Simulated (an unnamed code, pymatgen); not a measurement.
# CaV3, a series: strain component yy

Space group Pm-3m (no. 221), a = 4.1010 Å.

| site | atom | x | y | z |
| --- | --- | --- | --- | --- |
| 3c | V | 0 | 1/2 | 1/2 |
| 1a | Ca | 0 | 0 | 0 |

The structure is made up (other elements in a known structure type) and was relaxed with DFT (PBE) in that symmetry; it need not be stable.

Calculated pattern (pymatgen): kinematic powder X-ray diffraction, neutral independent atoms without anomalous dispersion, Lorentz-polarisation factor of an unpolarised beam without monochromator, isotropic B of 0.84 Å² (V) and 0.77 Å² (Ca).

Radiation: X-rays of λ = 0.9976 Å; lines of intensity 2 or more. The frame has x along a, y in the ab plane and z along c*. The series: strain component yy, fractional coordinates held.

Lines within 0.002° are merged and each list is scaled to its strongest, cut at its first lines and, in the strained lists, at 1. Unstrained pattern:

```tsv
2θ (°)	d (Å)	I	hkl
24.323	2.3677	100.0	111
28.158	2.0505	47.2	200
40.244	1.4499	26.8	220
47.582	1.2365	27.4	311
49.838	1.1838	7.5	222
58.224	1.0252	2.8	400
64.034	0.9408	7.3	331
65.905	0.9170	6.4	420
73.148	0.8371	4.0	422
```

Strain -0.005: cell a = 4.1010 Å, b = 4.0804 Å, c = 4.1010 Å, α = 90.00°, β = 90.00°, γ = 90.00°; space group P4/mmm.

```tsv
2θ (°)	I	hkl
24.365	100.0	111
28.158	31.6	200
28.303	15.6	020
40.244	9.0	202
40.350	17.8	220
47.605	18.3	311
47.790	9.0	131
49.928	7.5	222
64.053	2.4	313
64.205	4.8	331
65.905	2.1	402
65.980	2.1	420
66.204	2.1	240
73.220	2.7	422
```

Strain -0.01: cell a = 4.1010 Å, b = 4.0599 Å, c = 4.1010 Å, α = 90.00°, β = 90.00°, γ = 90.00°; space group P4/mmm.

```csv
2θ (°),I,hkl
24.407,100.0,111
28.158,31.8,200
28.448,15.4,020
40.244,9.0,202
40.457,17.7,220
47.629,18.4,311
48.000,8.9,131
50.018,7.5,222
64.073,2.5,313
64.378,4.8,331
65.905,2.1,402
66.056,2.1,420
66.507,2.1,240
73.292,2.7,422
```

Strain -0.02: cell a = 4.1010 Å, b = 4.0189 Å, c = 4.1010 Å, α = 90.00°, β = 90.00°, γ = 90.00°; space group P4/mmm.

```tsv
2θ (°)	I	hkl
24.492	100.0	111
28.158	32.2	200
28.745	15.0	020
40.244	9.1	202
40.675	17.5	220
47.677	18.5	311
48.428	8.7	131
50.203	7.4	222
64.112	2.5	313
64.732	4.7	331
65.905	2.2	402
66.211	2.1	420
67.125	2.0	240
73.440	2.7	422
```

At strain -0.02, 111 at 24.323° moves to 24.492°; 200 at 28.158° splits into 28.158° (200) and 28.745° (020); 311 at 47.582° splits into 47.677° (311) and 48.428° (131); 220 at 40.244° splits into 40.244° (202) and 40.675° (220). The symmetry falls from Pm-3m to P4/mmm. A line shifts by Δ(2θ) = −2 tan θ Δd/d, more at high angle for equal Δd/d.

Wall times in the study that this comes from, which may hold more runs than are used here (CaV3), all on 4 threads of Arm Neoverse V1, shared host:

| program | run | level | atoms | k-mesh | cutoff | runs | wall time |
| --- | --- | --- | --- | --- | --- | --- | --- |
| pymatgen | X-ray powder pattern | – | – | – | – | 4 | 1.3 s each |
| unnamed code | cell relaxation | PBE, spin-polarised | 4 | 7×7×7 | 420 eV | 1 | 8.5 s |

[Logs are printed without paths, hosts, clocks, repeated set-up lines and the standing remarks that a program may print on its own settings, such as how far it seeks lower states.]

[A formula made up here can match a known compound.]
